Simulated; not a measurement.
**SnSeS (1T monolayer): band edges against the vacuum level**

How far do hybrids and GW move each band edge of SnSeS (1T monolayer) on an absolute scale?

Calculated with an electronic-structure code; density functionals and G0W0, plane waves, PAW, Coulomb interaction cut off across the vacuum.

## Step 1: The structure

The cell holds 3 atoms: 1 Sn, 1 S and 1 Se. Cell: a = 3.697 Å, b = 3.697 Å, c = 29.300 Å, α = 90.0°, β = 90.0°, γ = 120.0°. Vacuum lies along c.

The structure was relaxed with PBEsol-D3(BJ). The runs that relaxed it are not among those shown. The Coulomb interaction is cut off across the vacuum.

## Step 2: PBEsol, 6×6×1 mesh

The cheap functional maps the bands first; the places of the edges decide which points the dearer methods must see.

This step: DFT, PBEsol, plane waves, PAW; PAW set soft_1.

File input.yaml:

```yaml
crystal:
  lattice:
    - [3.6969607494, 0.0, 0.0]
    - [-1.8484803747, 3.2016619258, 0.0]
    - [0.0, 0.0, 29.3]
  atoms:
    - { symbol: Sn, position: [0.0, 0.0, 0.5026077212] }
    - { symbol: S, position: [0.3333333333, 0.6666666667, 0.5523909744] }
    - { symbol: Se, position: [0.6666666667, 0.3333333333, 0.4476090256] }
  periodic: [true, true, false]
kpoints:
  mp_grid: { grid: [6, 6, 1] }
  band_path:
    path:
      - [0, 0, 0]
      - [0.5, 0, 0]
      - [0.3333333333333, 0.3333333333333, 0]
      - [0, 0, 0]
    npoints: 10
hamiltonian:
  xc: pbesol
  pseudopotentials: { kind: paw, paw: { folder: soft_1 }, xc_functional: pbe }
scf:
  occupations: { method: fermi_dirac, width: 0.02 }
  n_extra_bands: 5
output:
  eigenvalues: true
  write_density: true
  write_potential: true
  elf: true
  volumetric_format: npy
```

Launch:

```bash
> dft run input.yaml --threads 8 --pin off --max-ram 17510MiB --backend cpu --events-out ev --progress --plain --runs-dir out
```

Numbers of over 12 decimals in the logs are rounded to 6 here.

Log:

```text
scf.n_extra_bands = 5 over 18 filled bands (N_el = 36.0): the run solves 23 bands
Engine: dft, aarch64-unknown-linux-gnu
Pseudopotentials: kind: paw
Pseudopotential: Sn, paw, valence charge 14, recommended cutoff 420 eV (normal), soft_1/Sn.paw
Pseudopotential: S, paw, valence charge 6, recommended cutoff 420 eV (normal), soft_1/S.paw
Pseudopotential: Se, paw, valence charge 16, recommended cutoff 420 eV (normal), soft_1/Se.paw
Functional definition: PBEsol
  exchange = pbesol_x
  correlation = pbesol_c
Crystal: 3 atoms, lattice volume = 346.807 Å³
Basis set: ecut = 420 eV, 6829 PW (Γ)
Bands: 23, of which v1, the nominal top of the filled ones, is band 18 counted from 1 (17 counted from 0)
Symmetry: 6 space group operations
Space group: P3m1 (ITA 156), of the structure as read, at distance tolerance 7.0e-5 Å
k-points: 7 of 36 (time reversal used)
Non-local potential: Sn, projectors of the file, l = 0: 2, l = 1: 2, l = 2: 2, l = 3: 1
Non-local potential: S, projectors of the file, l = 0: 2, l = 1: 2, l = 2: 1
Non-local potential: Se, projectors of the file, l = 0: 2, l = 1: 2, l = 2: 3, l = 3: 1
PAW form: soft (Blöchl's): semilocal exchange-correlation on the pseudo side does not see the compensation charge
PAW frozen core: Sn, regenerated for the run's functional, and the local potential with it (the file was generated under x = pbe(κ = 0.804, μ = 0.219515), c = pbe(β = 0.066725))
PAW frozen core: S, regenerated for the run's functional, and the local potential with it (the file was generated under x = pbe(κ = 0.804, μ = 0.219515), c = pbe(β = 0.066725))
PAW frozen core: Se, regenerated for the run's functional, and the local potential with it (the file was generated under x = pbe(κ = 0.804, μ = 0.219515), c = pbe(β = 0.066725))
PAW one-centre angular grid: Sn, 590 points (default); XC on 64 Gauss nodes
PAW one-centre angular grid: S, 110 points (default); XC on 64 Gauss nodes
PAW one-centre angular grid: Se, 590 points (default); XC on 64 Gauss nodes
Initial density: superposition of atomic densities (neutral atoms: chi_scale 0, normalization atom)
Initial wavefunctions: pseudopotential atomic-orbital guess
Functional: x = pbesol(κ = 0.804, μ = 0.123457), c = pbesol(β = 0.046)
SCF iter   1: F=—  HF=-12260.394046 eV  |F-HF|=—  |Δ(HF+E_count)|=         —  Δρ=1.57e-2  dr2=1.29e0  ethr=3.10e-3  ⟨swp⟩=17.4  Hψ=1447  notcnv=0
preconditioner: auto → none  [insulator: Δε(μ)=1.172 eV  Ē_g=15.852 eV  σ=0.020 eV  W_gap=1.00  n_scr=16 (ndim 8)  ℏωp=10.2 eV  f_vac=0.762  D(μ)=0.00/eV (n_scr^D=0)  ε∞_Penn≈1.4]
SCF iter   2: F=—  HF=-12260.118383 eV  |F-HF|=—  |Δ(HF+E_count)|=   2.76e-1  Δρ=8.18e-3  dr2=7.13e-1  ethr=3.10e-3  ⟨swp⟩=5.0  Hψ=431  notcnv=0  defer=7
SCF iter   3: F=—  HF=-12260.197619 eV  |F-HF|=—  |Δ(HF+E_count)|=   7.92e-2  Δρ=7.12e-3  dr2=1.74e0  ethr=1.98e-3  ⟨swp⟩=5.3  Hψ=317  notcnv=0  defer=7  recentre
SCF iter   4: F=—  HF=-12260.029787 eV  |F-HF|=—  |Δ(HF+E_count)|=   1.68e-1  Δρ=4.21e-3  dr2=1.88e-1  ethr=1.98e-3  ⟨swp⟩=4.4  Hψ=294  notcnv=0  defer=6
SCF iter   5: F=—  HF=-12260.008779 eV  |F-HF|=—  |Δ(HF+E_count)|=   2.10e-2  Δρ=1.78e-3  dr2=7.60e-3  ethr=5.22e-4  ⟨swp⟩=3.3  Hψ=261  notcnv=0  defer=6
SCF iter   6: F=—  HF=-12260.008030 eV  |F-HF|=—  |Δ(HF+E_count)|=   7.50e-4  Δρ=2.31e-4  dr2=2.30e-4  ethr=2.11e-5  ⟨swp⟩=3.4  Hψ=328  notcnv=0  defer=6
SCF iter   7: F=—  HF=-12260.008022 eV  |F-HF|=—  |Δ(HF+E_count)|=   7.90e-6  Δρ=8.21e-5  dr2=1.06e-5  ethr=6.39e-7  ⟨swp⟩=3.0  Hψ=288  notcnv=0  defer=6
SCF iter   8: F=—  HF=-12260.008007 eV  |F-HF|=—  |Δ(HF+E_count)|=   1.50e-5  Δρ=1.99e-5  dr2=2.43e-6  ethr=2.94e-8  ⟨swp⟩=3.3  Hψ=347  notcnv=0  defer=6
SCF iter   9: F=-12260.008006 eV  HF=-12260.008006 eV  |F-HF|=5.17e-9  |Δ(HF+E_count)|=   4.58e-7  Δρ=4.95e-6  dr2=5.33e-8  ethr=2.78e-10  ⟨swp⟩=13.4  Hψ=941  notcnv=0
SCF 1 converged in 9 iterations: F = -12260.008006 eV  dr2 = 5.33e-8
[...]
NSCF: frozen V_eff on 31 k-points
WARN: The output density's exchange-correlation potential varies sharply where the density is thin. Do not read a vacuum level from v_tot or v_xc, or from such a field of the output density. On a cell that repeats whose density bears no net charge and no dipole along the vacuum's axis use v_es (v_loc + v_h of the components); under efield.dipole_correction with no amplitude use v_es + v_field, which holds any externa [...]
SCF converged after 9 iterations
Free energy (F): -12260.008006 eV
Harris-Foulkes:  -12260.008006 eV  (|F-HF|=5.17e-9)
Internal energy: -12260.008006 eV  (E = F + TS)
E sigma→0 (E₀):  -12260.008006 eV
Fermi energy:    -5.645603 eV
--- Per-component energies (eV) ---
  E_band       = -980.390283
  E_kinetic    = 385.380309
  E_local      = -62340.012837  (includes V_loc(G=0)·N_el)
  E_nonlocal   = -170.927191
  E_hartree    = 30961.707637
  E_xc         = -296.535638
  E_vxc        = -252.460637  (∫ρ·V_xc dr)
  E_paw        = -6976.797226  (= ΣΔE_a)
  E_vpaw       = -525.779657  (= ΣTr[D̂ρ^β])
  E_aug_tail   = -0.000085  (compensation charges beyond the density's cutoff)
  E_ewald      = 26175.821784
  E_core_change = 1.355241  (= ΣΔE_core)
  E_smearing   = -0.000000  (= −TS)
  E_closure    = -0.000000  (closes the sum)
  Σ components = -12260.008006   (vs F -12260.008006, Δ=0.00e0)
--- Band table (eV; the first three rows and the last of 7) ---
  k-point 0: bands = [... 14 lower, -7.0471, -7.0471, -6.0781, -6.0781, -4.2634, -2.8130, -1.2580, -1.2580, ... 1 higher]
  k-point 1: bands = [... 14 lower, -7.5830, -7.4886, -7.2647, -6.1714, -3.6610, -2.0459, -0.9646 (-0.9646°), -0.6677, ... 1 higher]
  k-point 2: bands = [... 14 lower, -8.6083, -8.3516, -7.0431, -6.4390, -4.6533, -1.8075, -0.6120, -0.1124, ... 1 higher]
  k-point 6: bands = [... 14 lower, -9.9828, -9.7087, -7.2467, -7.0839, -4.0979, -0.7551, -0.6508, 0.7298, ... 1 higher]
  ° read free of the cell's end (the report's vacuum.weakly_bound_levels)
```

Elapsed: 3.1 s, on 8 threads of Arm Neoverse V1, shared host; peak memory 0.72 GiB; 22 s of CPU time.

Reading the cycles: dr2 is the Hartree energy of the density residual (eV), the measure of convergence; HF is the Harris–Foulkes estimate of the energy, which meets the free energy F at convergence.

Numbers from this step:

```
filled bands                    : 18
gap                             : 0.8725 eV
valence top at                  : Γ
conduction bottom at            : M
least direct gap                : 1.368 eV
cell height                     : 29.30 Å
thickness between outer atoms   : 3.070 Å
ionisation potential (top face) : 6.234 eV
electron affinity (top face)    : 5.361 eV
```

The gap is indirect, with the least direct gap 0.50 eV higher.

The planar mean of the electrostatic potential energy by height above the sheet's middle:

```csv
height above the sheet's middle (Å),planar mean of the electrostatic potential energy (eV)
-8,-0.156
-7,-0.156
-6,-0.156
-5,-0.157
-4,-0.183
-3,-0.708
-2,-6.77
-1,-9.46
0,-11.2
1,-11.6
2,-7.76
3,-0.251
4,0.138
5,0.155
6,0.156
7,0.156
8,0.156
```

## Step 3: HSE06, 6×6×1 mesh

HSE06 mixes in a quarter of exact exchange at short range. Exchange couples all pairs of k points, which makes a full band path dear, so levels are read on the mesh and at chosen points.

This step: DFT, HSE06, plane waves, PAW; PAW set soft_1.

File input.yaml:

```yaml
crystal:
  lattice:
    - [3.6969607494, 0.0, 0.0]
    - [-1.8484803747, 3.2016619258, 0.0]
    - [0.0, 0.0, 29.3]
  atoms:
    - { symbol: Sn, position: [0.0, 0.0, 0.5026077212] }
    - { symbol: S, position: [0.3333333333, 0.6666666667, 0.5523909744] }
    - { symbol: Se, position: [0.6666666667, 0.3333333333, 0.4476090256] }
  periodic: [true, true, false]
kpoints:
  mp_grid: { grid: [6, 6, 1] }
  band_path:
    path: [[0.0, 0.0, 0.0], [0.5, 0.0, 0.0], [0.3333333333, 0.3333333333, 0.0]]
    npoints: 1
hamiltonian:
  xc: hse06
  pseudopotentials: { kind: paw, paw: { folder: soft_1 } }
scf:
  occupations: { method: fixed }
  n_extra_bands: 5
output:
  eigenvalues: true
```

Log:

```text
[...]
davidson cushion auto → on  (no smearing: the cushion is to keep the highest requested band from converging to the state above it; pin scf.eigensolver.cushion to override)
Crystal: 3 atoms, lattice volume = 346.807 Å³
Basis set: ecut = 420 eV, 6829 PW (Γ)
Bands: 23, of which v1, the nominal top of the filled ones, is band 18 counted from 1 (17 counted from 0)
[... 1 set-up line left out ...]
[...]
k-points: 7 of 36 (time reversal used)
[...]
iter 1 solved again at ethr=4.18e-3 eV; its pass at ethr=1.00e-1 eV (dr2=1.51e0 eV) is discarded
[...]
SCF iter   7: F=-12396.423426 eV  HF=-12396.423434 eV  |F-HF|=7.09e-6  |Δ(HF+E_count)|=   7.26e-5  Δρ=1.05e-4  dr2=3.05e-5  ethr=5.55e-7  ⟨swp⟩=4.9  Hψ=539  notcnv=0
SCF 1 stopped early in 7 iterations: F = -12396.423426 eV  dr2 = 3.05e-5
[...]
NSCF: frozen V_eff on 3 k-points
hybrid SCF converged: 2 outer / 8 inner (+7 warm-up), last move |dexx| = 8.11e-7 eV, tail = 1.22e-7 eV
Stability not checked: this state was not tested for a lower state beside it, because the functional holds exact exchange (a hybrid, or Hartree-Fock), whose exchange loop this test does not read (fock_operator; see scf.lower_state_search)
Free energy (F): -12402.623617 eV
Frozen-core exchange: fock
[...]
Internal energy: -12402.623617 eV  (E = F + TS)
E sigma→0 (E₀):  -12402.623617 eV
Fermi energy:    -6.612472 eV
[...]
--- Band table (eV; the first three rows and the last of 7) ---
  k-point 0: bands = [... 14 lower, -7.7053, -7.7053, -6.6125, -6.6125, -3.9111, -2.3716, -0.7535, -0.7535, ... 1 higher]
  k-point 1: bands = [... 14 lower, -8.2747, -8.1454, -7.9158, -6.7154, -3.3021, -1.6146, -0.5187, -0.1121, ... 1 higher]
  k-point 2: bands = [... 14 lower, -9.3826, -9.1036, -7.7143, -7.0096, -4.3643, -1.3520, -0.1990, 0.4864, ... 1 higher]
  k-point 6: bands = [... 14 lower, -10.8738, -10.5569, -7.9293, -7.7144, -3.7693, -0.2754, -0.1333, 1.3828, ... 1 higher]
  the weakly bound empty levels are not read free of the cell's end (exact_exchange)
```

It took 39 s on 8 threads; peak memory 5 GiB; 4.6 min of CPU time.

This step gave:

```yaml
gap: 1.649 eV
valence_top_at: Γ
conduction_bottom_at: M
least_direct_gap: 2.195 eV
cell_height: 29.30 Å
thickness_between_outer_atoms: 3.070 Å
ionisation_potential_top_face: 6.776 eV
electron_affinity_top_face: 5.128 eV
exact_exchange_fraction: 0.25
```

The gap stands +0.78 eV against PBEsol.

## Step 4: G0W0@PBEsol, 224 bands, 6×6×1 mesh

Now the one-shot GW correction: screening in the RPA, then the self-energy of the levels asked for. This step takes PAW set soft_1 files.

This step: G0W0 on PBEsol, plane waves, PAW; PAW set soft_1.

File input.yaml:

```yaml
crystal:
  lattice:
    - [3.6969607494, 0.0, 0.0]
    - [-1.8484803747, 3.2016619258, 0.0]
    - [0.0, 0.0, 29.3]
  atoms:
    - { symbol: Sn, position: [0.0, 0.0, 0.5026077212] }
    - { symbol: S, position: [0.3333333333, 0.6666666667, 0.5523909744] }
    - { symbol: Se, position: [0.6666666667, 0.3333333333, 0.4476090256] }
  periodic: [true, true, false]
kpoints:
  mp_grid: { grid: [6, 6, 1] }
hamiltonian:
  xc: pbesol
  pseudopotentials: { kind: paw, paw: { folder: soft_1 }, xc_functional: pbe }
scf:
  occupations: { method: fixed }
gw:
  n_empty_bands: 206
  ecut_chi: 41
  qp_bands: [v2, c2]
  qp_kpoints: band_edges
  screening: { model: contour_deformation }
```

Log:

```text
[...]
Crystal: 3 atoms, lattice volume = 346.807 Å³
Basis set: ecut = 420 eV, 6829 PW (Γ)
Bands: 22, of which v1, the nominal top of the filled ones, is band 18 counted from 1 (17 counted from 0)
[... 1 set-up line left out ...]
[...]
k-points: 7 of 36 (time reversal used)
[...]
1    20     -2.0458    -7.8836    -3.5391   -12.3087  0.7710    -1.1344    -1.1597  root
[...]
6    17     -7.2465   -17.3655     2.5034   -14.5317  0.7022    -7.5833    -7.5769  root
     6    18     -7.0837   -17.2334     2.2415   -14.6667  0.7149    -7.4132    -7.4089  root
     6    19     -4.0977   -11.0313    -2.9335   -14.9761  0.7429    -3.0430    -3.0864  root
     6    20     -0.7550    -7.8769    -3.8060   -12.5892  0.7555     0.1882     0.1513  root
[key lines of the parts left out:]
SCF converged after 9 iterations
Free energy (F): -12260.008006 eV
Fermi energy:    -6.077855 eV
```

Elapsed: 42 s, on 8 threads; peak memory 3 GiB; 5.2 min of CPU time.

This step gave:

| Quantity | Value |
| --- | --- |
| bands summed | 224 |
| plane waves in the screening matrix | 181 |
| G0W0 gap on the mesh | 1.959 eV |
| k of the valence top | 0, 0, 0 |
| k of the conduction bottom | 0, -0.5, 0 |
| starting gap on the mesh | 0.8724 eV |
| least direct G0W0 gap on the computed points | 2.518 eV |

The gap on the mesh goes from 0.87 eV to 1.96 eV, a correction of +1.09 eV. Between the two edge states, bare exchange in place of the xc potential would open the gap by 5.48 eV, and correlation takes back 4.40 eV.

## Step 5: G0W0@PBEsol, 529 bands, 6×6×1 mesh

Another rung: the empty bands reach about as high as the screening cutoff, so the two stay in balance.

input.yaml: that of step 4 with these lines changed.

```diff
@@ -17,5 +17,6 @@
   occupations: { method: fixed }
+  convergence: { dr2_threshold: 1.0e-10 }
 gw:
-  n_empty_bands: 206
-  ecut_chi: 41
+  n_empty_bands: 511
+  ecut_chi: 75.0
   qp_bands: [v2, c2]
```

Log:

```text
[...]
Crystal: 3 atoms, lattice volume = 346.807 Å³
Basis set: ecut = 420 eV, 6829 PW (Γ)
Bands: 22, of which v1, the nominal top of the filled ones, is band 18 counted from 1 (17 counted from 0)
[... 1 set-up line left out ...]
[...]
k-points: 7 of 36 (time reversal used)
[...]
1    20     -2.0458    -7.8837    -3.7617   -12.3088  0.7698    -1.3697    -1.3823  root
[...]
6    17     -7.2466   -17.3655     2.2604   -14.5318  0.6965    -7.8336    -7.8199  root
     6    18     -7.0838   -17.2334     1.9904   -14.6667  0.7098    -7.6737    -7.6601  root
     6    19     -4.0978   -11.0314    -3.2207   -14.9762  0.7381    -3.3548    -3.3737  root
     6    20     -0.7550    -7.8769    -4.0416   -12.5893  0.7517    -0.0657    -0.0843  root
[key lines of the parts left out:]
SCF converged after 12 iterations
Free energy (F): -12260.008006 eV
Fermi energy:    -6.078010 eV
```

Wall time 4.4 min (8 threads); peak memory 8.6 GiB.

This step gave:

- bands summed: 529
- plane waves in the screening matrix: 539
- G0W0 gap on the mesh: 1.995 eV
- k of the valence top: 0, 0, 0
- k of the conduction bottom: 0, -0.5, 0
- starting gap on the mesh: 0.8725 eV
- least direct G0W0 gap on the computed points: 2.523 eV

Against the run with 6×6×1 mesh, 206 empty bands, screening to 41 eV, PAW set soft_1 files, the gap moves by +0.04 eV.

## Step 6: Edges on one scale

Energies in eV below the vacuum level of the top face. Times are wall times on 8 threads of Arm Neoverse V1, shared host, good to a factor of about two.

```csv
level,mesh,ionisation potential,electron affinity,difference,time
PBEsol,6×6×1,6.23,5.36,0.87,3.1 s
HSE06,6×6×1,6.78,5.13,1.65,39 s
"G0W0@PBEsol, 224 bands",6×6×1,6.40,4.44,1.96,42 s
"G0W0@PBEsol, 529 bands",6×6×1,6.71,4.71,2.00,4.4 min
```

## Step 7: Outcome

```yaml
pbesol: IP 6.23 eV, EA 5.36 eV
hse06: IP 6.78 eV, EA 5.13 eV
g0w0_pbesol_529_bands_short_of_the_band_limit: IP 6.71 eV, EA 4.71 eV
estimated_g0w0_limit: IP 6.93 eV, EA 4.91 eV
known_limits: not at the basis limit; coarse mesh for a sheet; no spin-orbit coupling
```

From 224 to 529 bands the ionisation potential grows by +0.31 eV while the gap changes by +0.04 eV. A line in one over the bands estimates limits of 6.93 eV and 4.91 eV. Against PBEsol, G0W0 at that limit moves the valence edge by −0.70 eV and the conduction edge by +0.45 eV. The sheet has a dipole: the vacuum levels of its two faces differ (by 0.31 eV in one of the runs), so the bottom face's values shift. Absolute G0W0 levels, the valence edge above all, usually converge more slowly with bands than the gap, and all values hold for this one mesh. The mesh in the plane is coarse for a sheet; gap and any exciton binding can still move on denser ones. The many-body steps are scalar-relativistic: spin-orbit coupling is not in them.

[Paths, hosts, dates, memory and timing lines, banners, echoed tables and standing remarks are left out of the program output.]

[Logs are printed without paths, hosts, clocks, repeated set-up lines and the standing remarks that a program may print on its own settings, such as how far it seeks lower states.]

[Runs of the session that timed out or met a known fault of the program may be left out.]

[Cells called generated may have been cut or substituted from an entry of the Crystallography Open Database or the Materials Project.]

[Hosts, paths, dates, database ids (printed as entryN), source tags and the programs' standing remarks are cut or masked in the printed files.]
